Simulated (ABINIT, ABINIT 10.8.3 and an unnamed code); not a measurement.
**AlGaP2 (zincblende [001] superlattice) (P-4m2): one GW calculation in two programs**

Wanted: a cross-check of GW on AlGaP2 (zincblende [001] superlattice) (P-4m2) between programs and kinds of potentials.

Main program and level: ABINIT 10.8.3 and the unnamed code; LDA and many-body steps on it, plane waves.

The structure was built from a prototype and need not be the compound's stable phase.

## Step 1: The structure

It takes space group P-4m2 (No. 115, tetragonal). The conventional cell has a = 3.832 Å, b = 3.832 Å, c = 5.405 Å, α = 90.00°, β = 90.00°, γ = 90.00°. Ga has 4 P at 2.34 Å nearest. P has 2 Ga at 2.34 Å and 2 Al at 2.35 Å nearest. Nearest to Al lie 4 P at 2.35 Å. It derives from GaP. Farther neighbours are not listed.

The structure was relaxed with LDA. The structure type comes from a generator and need not be one that this composition takes. The runs that relaxed it are not among those shown.

## Step 2: Empty states on the mesh, 4×4×4 mesh, 317 bands

This step: ABINIT 10.8.3; DFT, LDA, plane waves, norm-conserving pseudopotentials.

The sums over transitions need many empty states on a uniform mesh; this step solves for them.

run.abi reads:

```
acell 3*1.0 Angstrom
rprim 
  3.831797478269 -0.000000000000 -0.000000000000
  -0.000000000000 3.831797478269 0.000000000000
  -0.000000000000 0.000000000000 5.404841216857
ntypat 3
znucl 31 15 13
natom 4
typat 1 2 3 2
xred 
  0.000000000000 0.000000000000 0.125000000000
  0.500000000000 0.000000000000 0.374249172141
  0.500000000000 0.500000000000 0.625000000000
  0.000000000000 0.500000000000 0.875750827859
pp_dirpath "pseudos"
pseudos "Ga.upf, P.upf, Al.upf"
ecut 45
ngkpt 4 4 4
nshiftk 1
shiftk 0 0 0
kptopt 1
chksymbreak 0
iscf -2
irdden 1
istwfk *1
nband 317
nbdbuf 28
tolwfr 1e-09
nstep 60
prtvol 0
indata_prefix "in"
outdata_prefix "out"
tmpdata_prefix "tmp"
```

On the command line:

```bash
$ OMP_NUM_THREADS=1 mpirun -n 4 abinit run.abi > log
```

Numbers of over 12 decimals in the logs are rounded to 6 here.

The log of the run:

```text
.Version 10.8.3 of ABINIT. v10.8.2 released Aug 2026.

 Symmetries : space group P-4 m 2 (#115); Bravais tP (primitive tetrag.)
[... echo of the input left out ...]
== DATASET  1 ==================================================================
-   mpi_nproc: 4, omp_nthreads: 1 (-1 if OMP is not activated)

--- !DatasetInfo
iteration_state: {dtset: 1, }
dimensions: {natom: 4, nkpt: 18, mband: 317, nsppol: 1, nspinor: 1, nspden: 1, mpw: 7774, }
cutoff_energies: {ecut:  45.0, pawecutdg:  -1.0, }
[...]
4.72649    4.73637    4.73637    4.75309    4.75453    4.75453    4.75492    4.76149
   4.79955    4.81369    4.81370    4.81571    4.82716    4.83215    4.84695    4.86818
   4.87143    4.87371    4.87461    4.87701    4.88369
 prteigrs : prtvol=0 or 1, do not print more k-points.

== END DATASET(S) ==============================================================
================================================================================

 -outvars: echo values of variables after computation  --------
            nband         317
             nkpt          18
          spgroup         115
 [... the other variables as echoed above ...]

 Calculation completed.
```

This step gave:

```
gap                                                           : 1.440 eV
k of the valence top                                          : 0, 0, 0
k of the conduction bottom                                    : 0.5, 0.5, 0
least direct gap                                              : 1.496 eV
k points computed                                             : 18
lowest point of the top converged band, above the valence top : 119.0700 eV
```

On this mesh the gap is 1.440 eV.

The density comes from a self-consistent run that is not shown.

## Step 3: Screening, 4×4×4 mesh, 128 bands, screening to 176.9 eV

The RPA dielectric matrix is built and inverted for each q.

This step: RPA screening on LDA, plane waves, norm-conserving pseudopotentials.

Edit run.abi of step 2 so:

```diff
@@ -22,10 +22,11 @@
 chksymbreak 0
-iscf -2
-irdden 1
 istwfk *1
-nband 317
-nbdbuf 28
-tolwfr 1e-09
-nstep 60
-prtvol 0
+occopt 1
+irdwfk 1
+optdriver 3
+nband 128
+ecuteps 6.5
+inclvkb 2
+awtr 1
+symchi 1
 indata_prefix "in"
```

The log of the run:

```text
.Version 10.8.3 of ABINIT. v10.8.2 released Aug 2026.

 Symmetries : space group P-4 m 2 (#115); Bravais tP (primitive tetrag.)
[... echo of the input left out ...]
== DATASET  1 ==================================================================
-   mpi_nproc: 4, omp_nthreads: 1 (-1 if OMP is not activated)

--- !DatasetInfo
iteration_state: {dtset: 1, }
dimensions: {natom: 4, nkpt: 18, mband: 128, nsppol: 1, nspinor: 1, nspden: 1, mpw: 7774, }
cutoff_energies: {ecut:  45.0, pawecutdg:  -1.0, }
electrons: {nelect:   3.40000000E+01, charge:   0.00000000E+00, occopt:   1.00000000E+00, tsmear:   1.00000000E-02, }

 SCREENING: Calculation of the susceptibility and dielectric matrices

 Based on a program developped by R.W. Godby, V. Olevano, G. Onida, and L. Reining.
 Incorporated in ABINIT by V. Olevano, G.-M. Rignanese, and M. Torrent.
.Using double precision arithmetic ; gwpc =  8

[... cell and pseudopotentials left out ...]
--------------------------------------------------------------------------------

 ==== K-mesh for the wavefunctions ====
 Number of points in the irreducible wedge :    18
[... list of points left out ...]
 Together with  8 symmetry operations and time-reversal symmetry
 yields    64 points in the full Brillouin Zone.

 ==== Q-mesh for the screening function ====
 Number of points in the irreducible wedge :    18
[... list of points left out ...]
 Together with  8 symmetry operations and time-reversal symmetry
 yields    64 points in the full Brillouin Zone.

 setmesh: FFT mesh size selected  =    36x   36x   48
          total number of points  =        62208

 vcoul_init : cutoff-mode = AUXILIARY_FUNCTION
 q-points for optical limit:   1
     1)      0.000010    0.000020    0.000030

- screening: taking advantage of time-reversal symmetry
- Maximum band index for partially occupied states nbvw = 17
- Remaining bands to be divided among processors   nbcw = 111
- Number of bands treated by each node ~27

 Number of electrons calculated from density =   34.0000; Expected =   34.0000
 average of density, n =  0.063488
 r_s =    1.5550
 omega_plasma =   24.3054 [eV]

 calculating chi0 at frequencies [eV] :
  1    0.000000E+00    0.000000E+00
  2    0.000000E+00    2.430540E+01

--------------------------------------------------------------------------------
  q-point number  1        q = ( 0.000000, 0.000000, 0.000000) [r.l.u.]
--------------------------------------------------------------------------------
[... chi0 elements left out ...]
 For q-point:  0.000010 0.000020 0.000030
  dielectric constant =  11.0611
  dielectric constant without local fields =  12.3881

  Average fulfillment of the sum rule on Im[epsilon] for q-point    1 :     48.35  [%]
[... wings left out ...]
  q-point number  2        q = ( 0.250000, 0.000000, 0.000000) [r.l.u.]
--------------------------------------------------------------------------------
[... chi0 elements left out ...]
  Average fulfillment of the sum rule on Im[epsilon] for q-point    2 :     52.91  [%]

 [... 16 further q-points ...]
```

Numbers from this step:

```
ε∞ with local fields, on this mesh, along the program's q direction : 11.06
the same without local fields                                       : 12.39
plasma frequency                                                    : 24.31 eV
plane waves in the screening matrix                                 : 403
```

Local fields lower ε∞ by 11 %. On a Γ-centred mesh this coarse the value itself is usually too large, while a short band sum pulls it down.

## Step 4: ABINIT, norm-conserving, Godby-Needs plasmon pole

The self-energy is evaluated for the states that the input lists, and the levels follow from it, in one-shot runs by the linearised quasiparticle equation.

This step: G0W0 on LDA, plane waves, norm-conserving pseudopotentials.

Edit run.abi of step 3 so:

```diff
@@ -25,8 +25,17 @@
 irdwfk 1
-optdriver 3
+optdriver 4
 nband 128
+gwcalctyp 0
+ecutsigx 45
+symsigma 1
+nkptgw 2
+kptgw 
+  0.0000000000 0.0000000000 0.0000000000
+  0.5000000000 0.5000000000 0.0000000000
+bdgw 
+  16 19
+  15 19
 ecuteps 6.5
-inclvkb 2
-awtr 1
-symchi 1
+irdscr 1
+ppmodel 1
 indata_prefix "in"
```

The log of the run:

```text
.Version 10.8.3 of ABINIT. v10.8.2 released Aug 2026.

 Symmetries : space group P-4 m 2 (#115); Bravais tP (primitive tetrag.)
[... echo of the input left out ...]
== DATASET  1 ==================================================================
-   mpi_nproc: 4, omp_nthreads: 1 (-1 if OMP is not activated)

--- !DatasetInfo
iteration_state: {dtset: 1, }
dimensions: {natom: 4, nkpt: 18, mband: 128, nsppol: 1, nspinor: 1, nspden: 1, mpw: 7774, }
cutoff_energies: {ecut:  45.0, pawecutdg:  -1.0, }
electrons: {nelect:   3.40000000E+01, charge:   0.00000000E+00, occopt:   1.00000000E+00, tsmear:   1.00000000E-02, }

 SIGMA: Calculation of the GW corrections

 Based on a program developped by R.W. Godby, V. Olevano, G. Onida, and L. Reining.
 Incorporated in ABINIT by V. Olevano, G.-M. Rignanese, and M. Torrent.
.Using double precision arithmetic ; gwpc =  8

[... cell and pseudopotentials left out ...]
--------------------------------------------------------------------------------

 ==== K-mesh for the wavefunctions ====
 Number of points in the irreducible wedge :    18
[... list of points left out ...]
 Together with  8 symmetry operations and time-reversal symmetry
 yields    64 points in the full Brillouin Zone.

 ==== Q-mesh for screening function ====
 Number of points in the irreducible wedge :    18
[... list of points left out ...]
 Together with  8 symmetry operations and time-reversal symmetry
 yields    64 points in the full Brillouin Zone.

 vcoul_init : cutoff-mode = AUXILIARY_FUNCTION
 q-points for optical limit:   1
     1)      0.000010    0.000020    0.000030
 setmesh: FFT mesh size selected  =    45x   45x   64
          total number of points  =       129600

 Number of electrons calculated from density =   34.0000; Expected =   34.0000
 average of density, n =  0.063488
 r_s =    1.5550
 omega_plasma =   24.3054 [eV]

 === KS Band Gaps ===
  >>>> For spin  1
   Minimum direct gap =   1.4955 [eV], located at k-point      :   0.0000  0.0000  0.0000
   Fundamental gap    =   1.4397 [eV], Top of valence bands at :   0.0000  0.0000  0.0000
                                       Bottom of conduction at :   0.5000  0.5000  0.0000
 SIGMA fundamental parameters:
 PLASMON POLE MODEL  1
 number of plane-waves for SigmaX                 7731
 number of plane-waves for SigmaC and W            403
 number of plane-waves for wavefunctions          7731
 number of bands                                   128
 number of independent spin polarizations            1
 number of spinorial components                      1
 number of k-points in IBZ                          18
 number of q-points in IBZ                          18
 number of symmetry operations                       8
 number of k-points in BZ                           64
 number of q-points in BZ                           64
 number of frequencies for dSigma/dE                 9
 frequency step for dSigma/dE [eV]                0.25
 number of omega for Sigma on real axis              0
 max omega for Sigma on real axis  [eV]           0.00
 zcut for avoiding poles [eV]                     0.10

 EPSILON^-1 parameters (SCR file):
 dimension of the eps^-1 matrix on file            403
 dimension of the eps^-1 matrix used               403
 number of plane-waves for wavefunctions          7731
 number of bands                                   128
 number of q-points in IBZ                          18
 number of frequencies                               2
 number of real frequencies                          1
 number of imag frequencies                          1

 matrix elements of self-energy operator (all in [eV])

 Perturbative Calculation

--- !SelfEnergy_ee
iteration_state: {dtset: 1, }
kpoint     : [   0.000,    0.000,    0.000, ]
spin       : 1
KS_gap     :    1.495
QP_gap     :    2.316
Delta_QP_KS:    0.821
data: !SigmaeeData |
     Band     E0 <VxcDFT>   SigX SigC(E0)      Z dSigC/dE  Sig(E)    E-E0       E
       16   4.796 -12.580 -14.635   1.332   0.774  -0.292 -13.140  -0.560   4.236
       17   4.796 -12.580 -14.635   1.332   0.774  -0.292 -13.140  -0.560   4.236
       18   6.291  -9.593  -5.643  -3.622   0.798  -0.253  -9.331   0.261   6.553
       19   6.525 -11.318  -6.997  -3.635   0.793  -0.261 -10.774   0.544   7.069

--- !SelfEnergy_ee
iteration_state: {dtset: 1, }
kpoint     : [   0.500,    0.500,    0.000, ]
spin       : 1
KS_gap     :    3.850
QP_gap     :    4.856
Delta_QP_KS:    1.006
data: !SigmaeeData |
     Band     E0 <VxcDFT>   SigX SigC(E0)      Z dSigC/dE  Sig(E)    E-E0       E
       15   2.327 -11.480 -14.308   2.048   0.764  -0.309 -12.076  -0.596   1.731
       16   2.327 -11.480 -14.308   2.048   0.764  -0.309 -12.076  -0.596   1.731
       17   2.386 -10.990 -14.055   2.101   0.762  -0.312 -11.725  -0.735   1.651
       18   6.236  -9.313  -5.401  -3.574   0.801  -0.248  -9.042   0.271   6.506
       19   6.236  -9.313  -5.401  -3.574   0.801  -0.248  -9.042   0.271   6.506

== END DATASET(S) ==============================================================
================================================================================

 -outvars: echo values of variables after computation  --------
           etotal      0.0000000000E+00
            nband         128
             nkpt          18
          spgroup         115
 [... the other variables as echoed above ...]

 Calculation completed.
```

Numbers from this step:

* G0W0 gap on the points computed: 2.270 eV
* starting gap on the mesh: 1.440 eV
* k of the valence top: 0, 0, 0
* k of the conduction bottom: 0.5, 0.5, 0
* Z at the valence top: 0.774
* Z at the conduction bottom: 0.801
* least direct G0W0 gap on the computed points: 2.317 eV

The gap on the mesh goes from 1.44 eV to 2.27 eV, a correction of +0.83 eV.

## Step 5: unnamed code, norm-conserving, Godby-Needs plasmon pole

This step: unnamed code; G0W0 on LDA, plane waves, norm-conserving pseudopotentials.

Now the one-shot GW correction: screening in the RPA, then the self-energy of the levels asked for.

input.yaml reads:

```yaml
crystal:
  lattice:
    - [3.8317974783, 0.0, 0.0]
    - [0.0, 3.8317974783, 0.0]
    - [0.0, 0.0, 5.4048412169]
  atoms:
    - { symbol: Ga, position: [0.0, 0.0, 0.125] }
    - { symbol: P, position: [0.5, 0.0, 0.3742491721] }
    - { symbol: Al, position: [0.5, 0.5, 0.625] }
    - { symbol: P, position: [0.0, 0.5, 0.8757508279] }
kpoints:
  mp_grid: { grid: [4, 4, 4] }
hamiltonian:
  xc: lda
  pseudopotentials: { kind: nc, accuracy: stringent }
scf:
  occupations: { method: fixed }
gw:
  n_empty_bands: 111
  ecut_chi: 176.87
  qp_bands: [v2, c2]
  qp_kpoints: [[0.0, 0.0, 0.0], [0.5, 0.5, 0.0]]
  screening: { model: godby_needs }
  pair_densities: pseudo
  plasmon_pole_fit_frequency: 24.3054
basis:
  ecutwfc: 1224.51
```

On the command line:

```bash
$ dft run input.yaml --threads 4 --pin off --max-ram 14745MiB --backend cpu --events-out ev --progress --plain --runs-dir out
```

The log of the run:

```text
Warning: basis.ecutwfc = 1224.51 eV is below the records' recommended 1551.049016 eV, and the density's cutoff is lower with it unless basis.ecutrho_ratio is high enough to keep the records' density cutoff: compare with a run at a higher cutoff
Engine: dft, aarch64-unknown-linux-gnu
Pseudopotentials: kind: nc
Pseudopotential: Ga, nc, valence charge 21, recommended cutoff 1551.049016 eV (normal), Ga.nc.paw (PseudoDojo's, or run here from an input of PseudoDojo's; its table is named by hamiltonian.pseudopotentials.accuracy)
Pseudopotential: P, nc, valence charge 5, recommended cutoff 653.07327 eV (normal), P.nc.paw (PseudoDojo's, or run here from an input of PseudoDojo's; its table is named by hamiltonian.pseudopotentials.accuracy)
Pseudopotential: Al, nc, valence charge 3, recommended cutoff 598.650497 eV (normal), Al.nc.paw (PseudoDojo's, or run here from an input of PseudoDojo's; its table is named by hamiltonian.pseudopotentials.accuracy)
Functional definition: SPW92
  exchange = slater_x
  correlation = pw_c
Crystal: 4 atoms, lattice volume = 79.358 Å³
Basis set: ecut = 1224.51 eV, 7731 PW (Γ)
Bands: 21, of which v1, the nominal top of the filled ones, is band 17 counted from 1 (16 counted from 0)
Symmetry: 8 space group operations
Space group: P-4m2 (ITA 115), of the structure as read, at distance tolerance 4.3e-5 Å
k-points: 18 of 64 (time reversal used)
Non-local potential: Ga, projectors of the file, l = 0: 2, l = 1: 2, l = 2: 2
Non-local potential: P, projectors of the file, l = 0: 2, l = 1: 2, l = 2: 2
Non-local potential: Al, projectors of the file, l = 0: 2, l = 1: 2, l = 2: 2
Initial density: superposition of atomic densities (chi_scale 0.1, normalization cell, long waves kept (reshape's long-wave potential 0.01 eV rms))
Initial wavefunctions: pseudopotential atomic-orbital guess
Functional: x = slater, c = lda
SCF iter   1: F=—  HF=-7192.049177 eV  |F-HF|=—  |Δ(HF+E_count)|=         —  Δρ=4.53e-2  dr2=1.68e0  ethr=3.10e-3  ⟨swp⟩=5.1  Hψ=1638  notcnv=0  defer=28
preconditioner: auto → Resta (q_TF=auto, 2.369 Å⁻¹)  ε∞=3.9  [insulator: Δε(μ)=1.981 eV  Ē_g=12.508 eV  n_scr=20 (ndim 8)  ℏωp=21.3 eV  f_vac=0.000  ε∞_Penn≈3.9]
SCF iter   2: F=—  HF=-7191.661531 eV  |F-HF|=—  |Δ(HF+E_count)|=   3.88e-1  Δρ=2.48e-2  dr2=4.71e-1  ethr=3.10e-3  ⟨swp⟩=2.2  Hψ=561  notcnv=0  defer=35
SCF iter   3: F=—  HF=-7191.526545 eV  |F-HF|=—  |Δ(HF+E_count)|=   1.35e-1  Δρ=2.71e-3  dr2=7.40e-3  ethr=1.39e-3  ⟨swp⟩=2.4  Hψ=529  notcnv=0  defer=36
SCF iter   4: F=—  HF=-7191.527334 eV  |F-HF|=—  |Δ(HF+E_count)|=   7.90e-4  Δρ=8.24e-4  dr2=4.60e-4  ethr=2.18e-5  ⟨swp⟩=2.2  Hψ=562  notcnv=0  defer=36
SCF iter   5: F=—  HF=-7191.527513 eV  |F-HF|=—  |Δ(HF+E_count)|=   1.79e-4  Δρ=2.15e-4  dr2=1.77e-5  ethr=1.35e-6  ⟨swp⟩=2.5  Hψ=617  notcnv=0  defer=36
SCF iter   6: F=—  HF=-7191.527509 eV  |F-HF|=—  |Δ(HF+E_count)|=   3.41e-6  Δρ=8.03e-5  dr2=1.77e-6  ethr=5.20e-8  ⟨swp⟩=2.0  Hψ=674  notcnv=0  defer=27
SCF iter   7: F=—  HF=-7191.527509 eV  |F-HF|=—  |Δ(HF+E_count)|=   3.57e-7  Δρ=1.76e-5  dr2=1.18e-7  ethr=5.22e-9  ⟨swp⟩=2.6  Hψ=642  notcnv=0  defer=27
SCF iter   8: F=-7191.527509 eV  HF=-7191.527509 eV  |F-HF|=3.53e-9  |Δ(HF+E_count)|=   2.97e-9  Δρ=5.19e-6  dr2=9.82e-9  ethr=2.94e-10  ⟨swp⟩=6.9  Hψ=1565  notcnv=0
SCF 1 converged in 8 iterations: F = -7191.527509 eV  dr2 = 9.82e-9
NSCF: frozen V_eff on 18 k-points
G₀W₀ screening: q 1/18
[... further progress lines ...]
SCF converged after 8 iterations
Free energy (F): -7191.527509 eV
Harris-Foulkes:  -7191.527509 eV  (|F-HF|=3.53e-9)
Internal energy: -7191.527509 eV  (E = F + TS)
E sigma→0 (E₀):  -7191.527509 eV
Fermi energy:    6.667079 eV
--- Per-component energies (eV) ---
  E_band       = -843.768915
  E_kinetic    = 3429.267979
  E_local      = -9094.720742  (includes V_loc(G=0)·N_el)
  E_nonlocal   = -1542.267247
  E_hartree    = 3647.864797
  E_xc         = -829.881011
  E_vxc        = -931.784397  (∫ρ·V_xc dr)
  E_ewald      = -2801.791284
  E_smearing   = -0.000000  (= −TS)
  E_closure    = -0.000000  (closes the sum)
  Σ components = -7191.527509   (vs F -7191.527509, Δ=0.00e0)
--- Band table (eV; the first three rows and the last of 18) ---
  k-point 0: bands = [... 13 lower, 4.1793, 6.6212, 6.6671, 6.6671, 8.1486, 8.3851, 9.4621, 10.8001]
  k-point 1: bands = [... 13 lower, 4.4183, 5.3481, 6.0909, 6.0909, 8.2504, 9.1472, 10.1053, 10.5722]
  k-point 2: bands = [... 13 lower, 4.9714, 4.9714, 5.2712, 5.2712, 8.8259, 9.1755, 10.4825, 10.5223]
  k-point 17: bands = [... 13 lower, 3.0409, 3.2792, 3.4090, 3.4090, 11.0661, 11.0661, 11.8261, 12.3647]
--- G₀W₀: ω_p = 24.3054 eV, 64 q-points, 111 empty bands' worth ---
  eigenvalues of the whole cell's RPA ε∞ on this k-mesh (on a slab, of 1 + 4πα/V) = 10.0829, 12.0065, 12.0065; static W/v taken at q = 0 is 0.085854
  GN-PPA: 1602802/11537641 pairs with Re ω̃² < 0 across q-mesh
  bands read: the sum over 128 bands ends inside a degenerate multiplet in 1 slot, whose members it reads at an even weight; the widest, k=17: bands 128 to 129 (counted from 1) at 1/2 each
    ik  band        ε_KS         Σx   Σc(E_QP)       V_xc       Z   E_QP_lin       E_QP  E_QP is
     0    16      6.6671   -14.7319     1.5518   -12.5762  0.7716     6.0610     6.0632  root
     0    17      6.6671   -14.7319     1.5518   -12.5762  0.7716     6.0610     6.0632  root
     0    18      8.1486    -5.6587    -3.7206    -9.5958  0.7970     8.3654     8.3650  root
     0    19      8.3851    -7.0017    -3.8160   -11.3150  0.7914     8.8841     8.8824  root
    15    16      4.1910   -14.4057     2.2956   -11.4770  0.7608     3.5553     3.5579  root
    15    17      4.2523   -14.1461     2.3989   -10.9862  0.7592     3.4875     3.4914  root
    15    18      8.0950    -5.4122    -3.6766    -9.3144  0.7999     8.3209     8.3206  root
    15    19      8.0950    -5.4122    -3.6766    -9.3144  0.7999     8.3209     8.3206  root
```

Wall time 57 s (4 threads); peak memory 1.3 GiB; 3.7 min of CPU time.

Reading the cycles: dr2 is the Hartree energy of the density residual (eV), the measure of convergence; HF is the Harris–Foulkes estimate of the energy, which meets the free energy F at convergence.

This step gave:

- G0W0 gap on the points computed: 2.257 eV
- starting gap on the mesh: 1.428 eV
- Z at the valence top: 0.7716
- Z at the conduction bottom: 0.7999
- k of the valence top: 0, 0, 0
- k of the conduction bottom: -0.5, -0.5, 0
- gap by the linearised equation: 2.260 eV

Against G0W0 in ABINIT (4×4×4 mesh, 128 bands, screening to 176.9 eV, Godby-Needs plasmon pole), the gap moves by −0.013 eV.

[end of part 1 of 2]

[Paths, hosts, dates, memory and timing lines, banners, echoed tables and standing remarks are left out of the program output.]

[Logs are printed without paths, hosts, clocks, repeated set-up lines and the standing remarks that a program may print on its own settings, such as how far it seeks lower states.]

[Runs of the session that timed out or met a known fault of the program may be left out.]

[Hosts, paths, dates, database ids (printed as entryN), source tags and the programs' standing remarks are cut or masked in the printed files.]

[G0W0 gaps are taken among the corrected bands and points alone; a level outside them can change the order at an edge.]

[Where the unnamed code stands beside ABINIT at settings called matched, ABINIT's density can come from a denser mesh and the files from another edition; pairs whose starting gaps differed by over 0.03 eV were left out, so agreement reads better than it is.]
